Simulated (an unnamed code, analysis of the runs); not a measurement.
# Scatterers in a linear Rh chain, part 5 of 6

Aim: how strongly do single defects scatter electrons in this chain?

unnamed code; DFT PBE, plane waves, PAW; relaxation of a chain's period (the session's first sound run).

So far, conductance of the junction (G₀): step 5 (transmission between the leads, 14 atoms, defect SS set into the chain) 2.35; step 8 (the open system, 12 atoms, defect one Rh replaced by Ba) 1.27.

## Step 9: Conductance and thermopower from T(E), 12 atoms

This step: Landauer integrals over the computed T(E), interpolated linearly between its energies (analysis of the runs above).

This step gave:

```
conductance at 300 K, interpolated from T(E) : 1.266 G₀
thermopower at 300 K                         : -4.032 μV/K
Lorenz number over L0                        : 1.016
spin polarisation of the transmission        : -18.51 %
```

T(E) held rigid; rough near sharp steps of T(E). Conductance at 300 K against shift of the leads' level:

| shift of the leads' level (eV) | conductance at 300 K (G₀) |
| --- | --- |
| -1.65 | 1.00 |
| -1.55 | 1.12 |
| -1.45 | 1.21 |
| -1.40 | 1.25 |
| -1.30 | 1.31 |
| -1.20 | 1.35 |
| -1.10 | 1.36 |
| -1.05 | 1.36 |
| -0.95 | 1.37 |
| -0.85 | 1.37 |
| -0.75 | 1.31 |
| -0.65 | 1.28 |
| -0.60 | 1.29 |
| -0.50 | 1.32 |
| -0.40 | 1.29 |
| -0.30 | 1.28 |
| -0.20 | 1.27 |
| -0.15 | 1.27 |
| -0.05 | 1.25 |
| 0.05 | 1.32 |
| 0.15 | 1.21 |
| 0.20 | 1.19 |
| 0.30 | 1.19 |
| 0.40 | 1.18 |
| 0.50 | 1.17 |
| 0.60 | 1.14 |
| 0.65 | 1.12 |
| 0.75 | 1.08 |
| 0.85 | 1.03 |
| 0.95 | 1.00 |
| 1.05 | 0.979 |
| 1.10 | 0.953 |
| 1.20 | 0.924 |
| 1.30 | 0.922 |
| 1.40 | 0.927 |
| 1.45 | 0.930 |
| 1.55 | 0.941 |
| 1.65 | 0.957 |

T(E) held rigid; rough near sharp steps of T(E). The thermopower at 300 K by shift of the leads' level:

| shift of the leads' level (eV) | thermopower at 300 K (μV/K) |
| --- | --- |
| -1.6 | -7.83 |
| -1.4 | -4.25 |
| -1.2 | -1.21 |
| -1.0 | -0.844 |
| -0.8 | 3.11 |
| -0.6 | -1.59 |
| -0.4 | 0.834 |
| -0.2 | 0.497 |
| 0.0 | -4.03 |
| 0.2 | 1.24 |
| 0.4 | 0.627 |
| 0.6 | 2.23 |
| 0.8 | 3.05 |
| 1.0 | 1.52 |
| 1.2 | 0.748 |
| 1.4 | -0.542 |
| 1.6 | -1.22 |

The two levels move by half the bias each and T(E) is held rigid. Table of current from the zero-bias T(E) by bias:

| bias (V) | current from the zero-bias T(E) (μA) |
| --- | --- |
| 0.000 | 0 |
| 0.100 | 9.87 |
| 0.200 | 19.8 |
| 0.300 | 29.5 |
| 0.400 | 39.0 |
| 0.500 | 48.6 |
| 0.600 | 58.1 |
| 0.700 | 67.7 |
| 0.800 | 77.3 |
| 0.900 | 86.9 |
| 1.000 | 96.5 |
| 1.100 | 106 |
| 1.200 | 116 |
| 1.300 | 125 |
| 1.400 | 134 |
| 1.500 | 143 |
| 1.600 | 153 |
| 1.700 | 162 |
| 1.800 | 171 |
| 1.900 | 180 |
| 2.000 | 190 |

The thermopower is -4.03 μV/K. The Lorenz ratio is 1.02, where the Wiedemann-Franz law gives 1. Moving the level by up to 0.1 eV either way gives -4.0 to 7.3 μV/K.

## Step 10: Relaxing the junction, 12 atoms, defect one Rh replaced by Li

This step: DFT PBE, plane waves, PAW; relaxation of a junction in a chain, ends held (unnamed code).

System of this step: linear Rh chain, one Rh replaced by Li. The cell holds 12 atoms: 11 Rh and 1 Li. Cell: a = 7.500 Å, b = 7.500 Å, c = 26.677 Å, α = 90.0°, β = 90.0°, γ = 90.0°. Regions: held atoms, 7 atoms (7 Rh); free atoms, 5 atoms (4 Rh and 1 Li). Vacuum lies along a and b. The structure's axis is c.

5 atoms at the defect are free to relax, while 7 stay where the perfect chain has them, so that the ends still repeat as a lead.

Input file input.yaml:

```yaml
crystal:
  lattice:
    - [7.5, 0.0, 0.0]
    - [0.0, 7.5, 0.0]
    - [0.0, 0.0, 26.6774921833]
  atoms:
    - { symbol: Rh, position: [0.5, 0.5, 0.0], spin: 0.36 }
    - { symbol: Rh, position: [0.5, 0.5, 0.084120514], spin: 0.36 }
    - { symbol: Rh, position: [0.5, 0.5, 0.168241028], spin: 0.36 }
    - { symbol: Rh, position: [0.5, 0.5, 0.252361541], spin: 0.36 }
    - { symbol: Rh, position: [0.5, 0.5, 0.336482055], spin: 0.36 }
    - { symbol: Rh, position: [0.5, 0.5, 0.420602569], spin: 0.36 }
    - { symbol: Li, position: [0.5, 0.5, 0.5] }
    - { symbol: Rh, position: [0.5, 0.5, 0.579397431], spin: 0.36 }
    - { symbol: Rh, position: [0.5, 0.5, 0.663517945], spin: 0.36 }
    - { symbol: Rh, position: [0.5, 0.5, 0.747638459], spin: 0.36 }
    - { symbol: Rh, position: [0.5, 0.5, 0.831758972], spin: 0.36 }
    - { symbol: Rh, position: [0.5, 0.5, 0.915879486], spin: 0.36 }
magnetization:
  spin_polarized: true
kpoints:
  mp_grid: { grid: [1, 1, 3] }
scf:
  occupations: { method: fermi_dirac, width: 0.05 }
hamiltonian:
  xc: pbe
relax:
  constraints: [{ sites: [0, 1, 2, 3, 9, 10, 11] }]
  f_tol: 0.03
  max_steps: 40
```

The run is started by

```bash
> dft run input.yaml --threads 4 --pin off --max-ram 8192MiB --backend cpu --events-out ev --progress --plain --runs-dir out
```

Numbers of over 12 decimals in the logs are rounded to 6 here.

The program printed:

```text
[...]
Crystal: 12 atoms, lattice volume = 1500.609 Å³
Basis set: ecut = 420 eV, 29361 PW (Γ), exchange–correlation on 108×108×360 points (8 copies of the dense FFT grid, shifted against one another)
Bands: 117, of which v1, the nominal top of the filled ones, is band 95 counted from 1 (94 counted from 0)
Symmetry: 16 space group operations
[...]
k-points: 2 of 3
[...]
Starting moments: Σ|m| = 3.96 μB on 11 of 12 sites
[...]
SCF iter  31: F=-70599.024236 eV  HF=-70599.024242 eV  |F-HF|=5.70e-6  |Δ(HF+E_count)|=   5.13e-6  Δρ=1.26e-5 (↑4.14e-6 ↓1.26e-5)  dr2=6.57e-6  dr2_m=5.41e-7  M=5.754 μB ∫|m|=6.315 μB  ethr=5.67e-9  ⟨swp⟩=3.0  Hψ=1553  notcnv=0
SCF 1 converged in 31 iterations: F = -70599.024236 eV  dr2 = 6.57e-6
[...]
relax step   1: F+E_penalty+E_count = -70599.02423637 eV  Δ(F+E_penalty+E_count) = +0.000e0 eV  max|allowed force component| = 1.259e0 eV/Å  Δτ_max = 0.0000 Å  (31 SCF iters, dr2 threshold 2.25e-5 eV, accepted)
[...]
SCF iter  10: F=-70599.273981 eV  HF=-70599.273997 eV  |F-HF|=1.65e-5  |Δ(HF+E_count)|=   1.60e-6  Δρ=2.57e-5 (↑6.67e-6 ↓2.57e-5)  dr2=1.96e-5  dr2_m=2.19e-6  M=5.534 μB ∫|m|=5.934 μB  ethr=2.43e-9  ⟨swp⟩=1.0  Hψ=1360  notcnv=0
SCF 2 converged in 10 iterations: F = -70599.273981 eV  dr2 = 1.96e-5
relax step   2: F+E_penalty+E_count = -70599.27398080 eV  Δ(F+E_penalty+E_count) = -2.497e-1 eV  max|allowed force component| = 7.801e-1 eV/Å  Δτ_max = 0.0849 Å  (10 SCF iters, dr2 threshold 9.91e-5 eV, accepted)
SCF iter   1: F=—  HF=-70599.358635 eV  |F-HF|=—  |Δ(HF+E_count)|=         —  Δρ=3.42e-3 (↑3.42e-3 ↓3.36e-3)  dr2=3.70e-1  dr2_m=3.06e-2  M=5.110 μB ∫|m|=5.475 μB  β_m=0.30  ethr=1.22e-3  ⟨swp⟩=4.8  Hψ=1175  notcnv=0  defer=12
[...]
SCF iter  13: F=-70599.339668 eV  HF=-70599.339673 eV  |F-HF|=4.30e-6  |Δ(HF+E_count)|=   3.46e-6  Δρ=1.08e-5 (↑6.17e-6 ↓1.08e-5)  dr2=5.09e-6  dr2_m=4.49e-7  M=4.546 μB ∫|m|=4.731 μB  ethr=4.64e-9  ⟨swp⟩=1.0  Hψ=1322  notcnv=0
SCF 3 converged in 13 iterations: F = -70599.339668 eV  dr2 = 5.09e-6
relax step   3: F+E_penalty+E_count = -70599.33966837 eV  Δ(F+E_penalty+E_count) = -6.569e-2 eV  max|allowed force component| = 2.350e-1 eV/Å  Δτ_max = 0.0787 Å  (13 SCF iters, dr2 threshold 3.80e-5 eV, accepted)
[...]
relax step   4: F+E_penalty+E_count = -70599.34205584 eV  Δ(F+E_penalty+E_count) = -2.387e-3 eV  max|allowed force component| = 8.109e-2 eV/Å  Δτ_max = 0.0102 Å  (13 SCF iters, dr2 threshold 5.01e-6 eV, accepted)
SCF iter   1: F=—  HF=-70599.343979 eV  |F-HF|=—  |Δ(HF+E_count)|=         —  Δρ=1.53e-4 (↑1.48e-4 ↓1.53e-4)  dr2=2.57e-4  dr2_m=4.96e-6  M=4.167 μB ∫|m|=4.311 μB  β_m=0.65  ethr=2.22e-6  ⟨swp⟩=2.5  Hψ=834  notcnv=0  defer=12
[...]
SCF iter  11: F=-70599.342248 eV  HF=-70599.342248 eV  |F-HF|=5.11e-9  |Δ(HF+E_count)|=   3.77e-9  Δρ=5.99e-7 (↑1.69e-7 ↓5.99e-7)  dr2=6.83e-9  dr2_m=1.23e-9  M=4.178 μB ∫|m|=4.322 μB  ethr=6.56e-12  ⟨swp⟩=1.0  Hψ=1297  notcnv=0
SCF 5 converged in 11 iterations: F = -70599.342248 eV  dr2 = 6.83e-9
relax step   5: F+E_penalty+E_count = -70599.34224847 eV  Δ(F+E_penalty+E_count) = -1.926e-4 eV  max|allowed force component| = 1.457e-3 eV/Å  Δτ_max = 0.0025 Å  (11 SCF iters, accepted)
an SCF from ferrimagnetic starting moments (0.37, 0.36, 0.36, 0.36, 0.36, 0.50, 0.00, 0.50, 0.36, 0.36, 0.36, -0.36 Bohr magnetons, atom by atom) was not made, so that it is not known whether that order lies lower: the deck asks for what bars it, or types moments that do (magnetization.spin_polarized, in the input reference, names some of the keys), or the run goes by scf.lower_state_search: light, the default, which as a rule tries one only behind a close that has lost an order of both signs, or on which an open d or half-filled 4f shell of a PAW file has lost a moment that was set nearer to Hund's than to what is left; [rest of the remark cut]
SCF converged after 11 iterations
Magnetization: 4.1777 μB (97.0889 up, 92.9111 down)
Absolute magnetization: 4.2895 μB (∫|ρ↑−ρ↓|, with the PAW one-centre terms)
[...]
Per-site moments (μB) at R_I (Å): [(0.328518, 0.925701), (0.307039, 0.925701), (0.177848, 0.925701), (0.113348, 0.881695), (0.271049, 0.881695), (0.423598, 0.897768), (0.023254, 0.945666), (0.423598, 0.897768), (0.271049, 0.881695), (0.113348, 0.881695), (0.177848, 0.925701), (0.307039, 0.925701)]
Free energy (F): -70599.342248 eV
[...]
Internal energy: -70599.022914 eV  (E = F + TS)
E sigma→0 (E₀):  -70599.182581 eV
Entropy (-TS):   -0.319334 eV (-26.611 meV/atom)
Fermi energy:    -2.306736 eV
[...]
--- Forces (eV/Å), atoms counted from 1 ---
  atom   1  Rh     0.00000000     0.00000000     0.00000000
  atom   2  Rh     0.00000000     0.00000000    -0.76529918
  atom   3  Rh     0.00000000     0.00000000     0.27722951
  atom   4  Rh     0.00000000     0.00000000    -0.64134313
  atom   5  Rh     0.00000000     0.00000000    -0.00085920
  atom   6  Rh     0.00000000     0.00000000    -0.00145686
  atom   7  Li     0.00000000     0.00000000     0.00000000
  atom   8  Rh     0.00000000     0.00000000     0.00145686
  atom   9  Rh     0.00000000     0.00000000     0.00085920
  atom  10  Rh     0.00000000     0.00000000     0.64134313
  atom  11  Rh     0.00000000     0.00000000    -0.27722951
  atom  12  Rh     0.00000000     0.00000000     0.76529918
  max |Σ_I F_I| component: 1.21e-27 eV/Å
--- Relaxed structure (5 steps of the walk, 5 accepted, 0 SCFs on fresh bases) ---
  F+E_penalty+E_count = -70599.34224847 eV   max|allowed force component| = 1.457e-3 eV/Å
  atoms:
    - { symbol: Rh, position: [0.5, 0.5, 0.0] }
    - { symbol: Rh, position: [0.5, 0.5, 0.084120514] }
    - { symbol: Rh, position: [0.5, 0.5, 0.168241028] }
    - { symbol: Rh, position: [0.5, 0.5, 0.252362] }
    - { symbol: Rh, position: [0.5, 0.5, 0.332483] }
    - { symbol: Rh, position: [0.5, 0.5, 0.414065] }
    - { symbol: Li, position: [0.5, 0.5, 0.5] }
    - { symbol: Rh, position: [0.5, 0.5, 0.585935] }
    - { symbol: Rh, position: [0.5, 0.5, 0.667517] }
    - { symbol: Rh, position: [0.5, 0.5, 0.747638459] }
    - { symbol: Rh, position: [0.5, 0.5, 0.831759] }
    - { symbol: Rh, position: [0.5, 0.5, 0.915879486] }
```

Wall time 1.8 min (4 threads of Intel Xeon Platinum 8259CL at 2.50GHz (Skylake/Cascade Lake), shared host); peak memory 3.1 GiB.

The steps of the relaxation:

| step | energy less that of the first step (eV) | largest force component (eV/Å) |
| --- | --- | --- |
| 1 | 0.0000 | 1.2593 |
| 2 | -0.2497 | 0.7801 |
| 3 | -0.3154 | 0.2350 |
| 4 | -0.3178 | 0.0811 |
| 5 | -0.3180 | 0.0015 |

The run keeps the 16 symmetry operations that it works with, so distortions that break them were not tested.

The atoms that moved most (Å):

| atom | dx | dy | dz | length |
| --- | --- | --- | --- | --- |
| Rh8 | 0.000 | 0.000 | 0.174 | 0.174 |
| Rh6 | 0.000 | 0.000 | -0.174 | 0.174 |
| Rh9 | 0.000 | 0.000 | 0.107 | 0.107 |
| Rh5 | 0.000 | 0.000 | -0.107 | 0.107 |

Final coordinates:

```cif
data_structure
_symmetry_space_group_name_H-M 'P 1'
_symmetry_Int_Tables_number 1
_cell_length_a 7.5000
_cell_length_b 7.5000
_cell_length_c 26.6775
_cell_angle_alpha 90.000
_cell_angle_beta 90.000
_cell_angle_gamma 90.000
_cell_volume 1500.61
loop_
_atom_site_label
_atom_site_type_symbol
_atom_site_fract_x
_atom_site_fract_y
_atom_site_fract_z
_atom_site_occupancy
Rh1 Rh 0.50000 0.50000 0.00000 1
Rh2 Rh 0.50000 0.50000 0.08412 1
Rh3 Rh 0.50000 0.50000 0.16824 1
Rh4 Rh 0.50000 0.50000 0.25236 1
Rh5 Rh 0.50000 0.50000 0.33248 1
Rh6 Rh 0.50000 0.50000 0.41407 1
Li7 Li 0.50000 0.50000 0.50000 1
Rh8 Rh 0.50000 0.50000 0.58593 1
Rh9 Rh 0.50000 0.50000 0.66752 1
Rh10 Rh 0.50000 0.50000 0.74764 1
Rh11 Rh 0.50000 0.50000 0.83176 1
Rh12 Rh 0.50000 0.50000 0.91588 1
```

Numbers from this step:

```
energy at zero smearing : -70599.1826 eV
total moment            : 4.178 μB
absolute moment         : 4.289 μB
```

Site moment by atom:

| atom | site moment (μB) |
| --- | --- |
| Rh1 | 0.329 |
| Rh2 | 0.307 |
| Rh3 | 0.178 |
| Rh4 | 0.113 |
| Rh5 | 0.271 |
| Rh6 | 0.424 |
| Li7 | 0.023 |
| Rh8 | 0.424 |
| Rh9 | 0.271 |
| Rh10 | 0.113 |
| Rh11 | 0.178 |
| Rh12 | 0.307 |

The largest force component on a free atom ends at 0.001 eV/Å, under the limit of 0.03. Li ends nearest to Rh at 2.29 Å and Rh at 2.29 Å.

## Step 11: Transmission between the leads, 12 atoms, defect one Rh replaced by Li

This step: DFT PBE, plane waves, PAW; transmission of a junction in a chain (unnamed code).

The transmission is computed for this geometry in the same way.

Input file input.yaml:

```yaml
crystal:
  lattice:
    - [7.5, 0.0, 0.0]
    - [0.0, 7.5, 0.0]
    - [0.0, 0.0, 26.6774921833]
  atoms:
    - { symbol: Rh, position: [0.5, 0.5, 0.0], spin: 0.36 }
    - { symbol: Rh, position: [0.5, 0.5, 0.084120514], spin: 0.36 }
    - { symbol: Rh, position: [0.5, 0.5, 0.168241028], spin: 0.36 }
    - { symbol: Rh, position: [0.5, 0.5, 0.252361541], spin: 0.36 }
    - { symbol: Rh, position: [0.5, 0.5, 0.3324831177], spin: 0.27 }
    - { symbol: Rh, position: [0.5, 0.5, 0.4140652845], spin: 0.42 }
    - { symbol: Li, position: [0.5, 0.5, 0.5] }
    - { symbol: Rh, position: [0.5, 0.5, 0.5859347155], spin: 0.42 }
    - { symbol: Rh, position: [0.5, 0.5, 0.6675168823], spin: 0.27 }
    - { symbol: Rh, position: [0.5, 0.5, 0.747638459], spin: 0.36 }
    - { symbol: Rh, position: [0.5, 0.5, 0.831758972], spin: 0.36 }
    - { symbol: Rh, position: [0.5, 0.5, 0.915879486], spin: 0.36 }
magnetization:
  spin_polarized: true
kpoints:
  mp_grid: { grid: [1, 1, 5] }
scf:
  occupations: { method: fermi_dirac, width: 0.05 }
hamiltonian:
  xc: pbe
output:
  transmission:
    e_range: [-2, 2]
    de: 0.035
    kmesh: [1, 1]
    reduced_basis: true
    leads: [[11, 0]]
  dos: { projected: true, e_range: [-4, 3] }
  write_potential: true
  write_density: true
  volumetric_format: npy
```

The program printed:

```text
[...]
Crystal: 12 atoms, lattice volume = 1500.609 Å³
Basis set: ecut = 420 eV, 29361 PW (Γ)
Bands: 117, of which v1, the nominal top of the filled ones, is band 95 counted from 1 (94 counted from 0)
Symmetry: 16 space group operations
[...]
k-points: 3 of 5
[...]
Starting moments: Σ|m| = 3.9 μB on 11 of 12 sites
[...]
SCF iter  38: F=-70599.343107 eV  HF=-70599.343107 eV  |F-HF|=2.82e-8  |Δ(HF+E_count)|=   2.26e-9  Δρ=6.81e-7 (↑1.50e-7 ↓6.81e-7)  dr2=3.04e-8  dr2_m=1.57e-9  M=4.043 μB ∫|m|=4.186 μB  ethr=9.67e-12  ⟨swp⟩=10.8  Hψ=2544  notcnv=0
SCF 1 converged in 38 iterations: F = -70599.343107 eV  dr2 = 3.04e-8
[...]
transmission: 68 of 408 steps passed
transmission: 102 of 408 steps passed
[...]
transmission: 408 of 408 steps passed
[...]
SCF converged after 38 iterations
Magnetization: 4.0427 μB (97.0214 up, 92.9786 down)
Absolute magnetization: 4.1537 μB (∫|ρ↑−ρ↓|, with the PAW one-centre terms)
[...]
Per-site moments (μB) at R_I (Å): [(0.317682, 0.925701), (0.300446, 0.925701), (0.179253, 0.925701), (0.110754, 0.881695), (0.261954, 0.881695), (0.411396, 0.897768), (0.021337, 0.945666), (0.411396, 0.897768), (0.261954, 0.881695), (0.110754, 0.881695), (0.179253, 0.925701), (0.300446, 0.925701)]
Free energy (F): -70599.343107 eV
[...]
Internal energy: -70599.021687 eV  (E = F + TS)
E sigma→0 (E₀):  -70599.182397 eV
Entropy (-TS):   -0.321420 eV (-26.785 meV/atom)
Fermi energy:    -2.308861 eV
[...]
--- Band table (eV; the first three rows and the last of 6) ---
  k-point 0 ↑: bands = [... 91 lower, -2.6044, -2.5894, -2.5644, -2.5546, -2.5509, -2.2796, -2.2796, -1.9690, ... 18 higher]
  k-point 1 ↑: bands = [... 91 lower, -2.6052, -2.5912, -2.5543, -2.5506, -2.4874, -2.3101, -2.3101, -1.9851, ... 18 higher]
  k-point 2 ↑: bands = [... 91 lower, -2.6066, -2.5745, -2.5539, -2.5501, -2.3781, -2.3590, -2.3590, -2.0748, ... 18 higher]
  k-point 2 ↓: bands = [... 91 lower, -2.3399, -2.3230, -2.2885, -2.2832, -2.2210, -2.0926, -2.0926, -1.9359, ... 18 higher]
--- Transmission ---
  basis      : 497 plane waves across, 34 finite elements along
  points     : 1, standing for a mesh of 1 x 1
[...]
filled         : 46.5 meV over the level at which it is neutral
    channels       : 4.000000e0 up, 5.000000e0 down
[...]
junction   : crystal 0 to crystal 0, 0.42 to 24.86 Å
    transmission   : 6.146986e-1 up, 5.789575e-1 down
[...]
conductance    : 8.2584e13 S/m² at 300 K (8.2485e13 on every other energy)
[...]
resistance     : 1.0449e-2 Ω µm² beyond half of each lead's own
```

The job ended after 2.5 min (4 threads; peak memory 3.4 GiB; 9.4 min of CPU time).

Numbers from this step:

```yaml
energy_at_zero_smearing: -70599.1824 eV
total_moment: 4.043 μB
absolute_moment: 4.154 μB
transmission_at_the_energy_nearest_the_fermi_level_spin_up: 0.6147
transmission_at_the_energy_nearest_the_fermi_level_spin_down: 0.5790
channels_at_the_energy_nearest_the_fermi_level_spin_down: 5
step_of_the_lead_s_hamiltonian: 37.2 meV
conductance_of_the_junction: 0.5995 G₀
```

Table of transmission by energy, zero at the Fermi level:

| energy (eV) | spin up | spin down |
| --- | --- | --- |
| -2.00 | 0.0233 | 0.0160 |
| -1.90 | 0.0245 | 0.0180 |
| -1.79 | 0.0253 | 0.0197 |
| -1.69 | 0.0256 | 0.0209 |
| -1.58 | 0.0257 | 0.0217 |
| -1.48 | 0.0257 | 0.0221 |
| -1.37 | 0.0260 | 0.0221 |
| -1.23 | 0.0358 | 0.0224 |
| -1.12 | 0.557 | 0.0299 |
| -1.09 | 0.699 | 0.0444 |
| -1.02 | 0.152 | 0.281 |
| -0.92 | 0.152 | 0.100 |
| -0.81 | 0.184 | 0.0803 |
| -0.70 | 0.245 | 0.0892 |
| -0.60 | 0.340 | 0.115 |
| -0.49 | 0.468 | 0.162 |
| -0.39 | 0.562 | 0.237 |
| -0.28 | 0.622 | 0.338 |
| -0.18 | 0.643 | 0.451 |
| -0.07 | 0.632 | 0.583 |
| -0.01 | 0.615 | 0.579 |
| 0.07 | 0.595 | 0.611 |
| 0.17 | 0.566 | 0.641 |
| 0.28 | 0.544 | 0.658 |
| 0.38 | 0.531 | 0.672 |
| 0.48 | 0.529 | 0.688 |
| 0.59 | 0.535 | 0.708 |
| 0.69 | 0.550 | 0.730 |
| 0.80 | 0.579 | 0.749 |
| 0.91 | 0.639 | 0.763 |
| 0.97 | 0.767 | 0.772 |
| 1.01 | 0.672 | 0.777 |
| 1.11 | 1.15 | 0.804 |
| 1.22 | 0.430 | 0.688 |
| 1.36 | 0.434 | 0.611 |
| 1.47 | 0.436 | 0.472 |
| 1.57 | 0.437 | 0.472 |
| 1.68 | 0.438 | 0.474 |
| 1.78 | 0.438 | 0.476 |
| 1.89 | 0.438 | 0.479 |
| 1.99 | 0.437 | 0.482 |

The open channels of the lead by energy, zero at the Fermi level:

| energy (eV) | spin up | spin down |
| --- | --- | --- |
| -2.00 | 3 | 3 |
| -1.90 | 3 | 3 |
| -1.79 | 3 | 3 |
| -1.69 | 3 | 3 |
| -1.58 | 3 | 3 |
| -1.48 | 5 | 3 |
| -1.37 | 5 | 3 |
| -1.23 | 5 | 5 |
| -1.12 | 5 | 5 |
| -1.02 | 6 | 5 |
| -0.92 | 6 | 6 |
| -0.81 | 6 | 6 |
| -0.70 | 6 | 6 |
| -0.60 | 6 | 6 |
| -0.49 | 6 | 6 |
| -0.39 | 6 | 6 |
| -0.28 | 6 | 6 |
| -0.18 | 4 | 6 |
| -0.07 | 4 | 6 |
| -0.01 | 4 | 5 |
| 0.07 | 4 | 4 |
| 0.17 | 4 | 4 |
| 0.28 | 4 | 4 |
| 0.38 | 4 | 4 |
| 0.48 | 4 | 4 |
| 0.59 | 4 | 4 |
| 0.69 | 4 | 4 |
| 0.80 | 4 | 4 |
| 0.91 | 4 | 4 |
| 1.01 | 3 | 4 |
| 1.11 | 3 | 4 |
| 1.22 | 1 | 3 |
| 1.36 | 1 | 3 |
| 1.47 | 1 | 1 |
| 1.57 | 1 | 1 |
| 1.68 | 1 | 1 |
| 1.78 | 1 | 1 |
| 1.89 | 1 | 1 |
| 1.99 | 1 | 1 |

Projected DOS an atom over height of the atomic layer and energy from the Fermi level. Layers: Rh Rh Rh Rh Rh Rh Li Rh Rh Rh Rh Rh (hydrogen named only where alone); broadened by a Gaussian of 0.15 eV, since few k-points sample the long cell.

Values in states/eV, 22 rows by 12 columns, each cell a mean:
```
1.19 1.02 1.09 0.68 0.59 0.41 0.10 0.41 0.59 0.68 1.09 1.02
2.01 1.73 2.33 1.62 1.49 0.90 0.30 0.90 1.49 1.62 2.33 1.73
1.01 1.04 2.06 2.06 2.01 1.17 0.34 1.17 2.01 2.06 2.06 1.04
0.73 0.93 1.02 1.61 1.45 1.25 0.20 1.25 1.45 1.61 1.02 0.93
1.50 1.44 0.42 1.13 1.31 1.57 0.36 1.57 1.31 1.13 0.42 1.44
2.48 2.34 1.61 1.59 2.04 3.16 0.33 3.16 2.04 1.59 1.61 2.34
2.87 3.47 3.96 2.41 2.61 5.25 0.39 5.25 2.61 2.41 3.96 3.47
2.83 3.66 4.81 2.35 2.48 5.28 0.35 5.28 2.48 2.35 4.81 3.66
3.32 3.69 3.77 2.59 2.38 4.86 0.28 4.86 2.38 2.59 3.77 3.69
3.61 3.62 3.66 3.34 2.60 3.46 0.21 3.46 2.60 3.34 3.66 3.62
4.71 3.64 4.09 3.21 2.80 3.05 0.23 3.05 2.80 3.21 4.09 3.64
4.31 2.54 2.72 3.57 3.88 2.34 0.11 2.34 3.88 3.57 2.72 2.54
1.56 1.30 0.98 3.13 3.61 1.36 0.01 1.36 3.61 3.13 0.98 1.30
0.12 1.70 0.16 2.19 0.93 1.88 0.03 1.88 0.93 2.19 0.16 1.70
0.19 1.48 0.16 1.56 0.17 1.73 0.04 1.73 0.17 1.56 0.16 1.48
1.06 0.32 0.87 0.77 0.40 1.01 0.01 1.01 0.40 0.77 0.87 0.32
1.30 0.11 1.14 0.69 0.47 0.98 0.00 0.98 0.47 0.69 1.14 0.11
0.85 0.74 1.46 0.47 0.62 0.93 0.02 0.93 0.62 0.47 1.46 0.74
0.58 1.51 2.02 0.34 0.86 0.97 0.02 0.97 0.86 0.34 2.02 1.51
0.84 1.00 0.69 0.10 0.42 0.29 0.00 0.29 0.42 0.10 0.69 1.00
2.18 1.51 0.36 0.10 0.54 0.21 0.00 0.21 0.54 0.10 0.36 1.51
2.26 1.89 0.74 0.10 0.77 0.42 0.01 0.42 0.77 0.10 0.74 1.89
```
Columns: height of the atomic layer (Å) from 0 to 24.4; rows upwards: energy from the Fermi level (eV) from -3.98 to 1.47.

The conductance is 0.600 G₀, with 4 spin-up and 5 spin-down channels open in the lead. The lead's Hamiltonian steps by 37.2 meV, which the program calls too much for a lead.

(Continued in part 6 of 6.)

[Logs are printed without paths, hosts, clocks, repeated set-up lines and the standing remarks that a program may print on its own settings, such as how far it seeks lower states.]

[Hosts, paths, dates, database ids (printed as entryN), source tags and the programs' standing remarks are cut or masked in the printed files.]
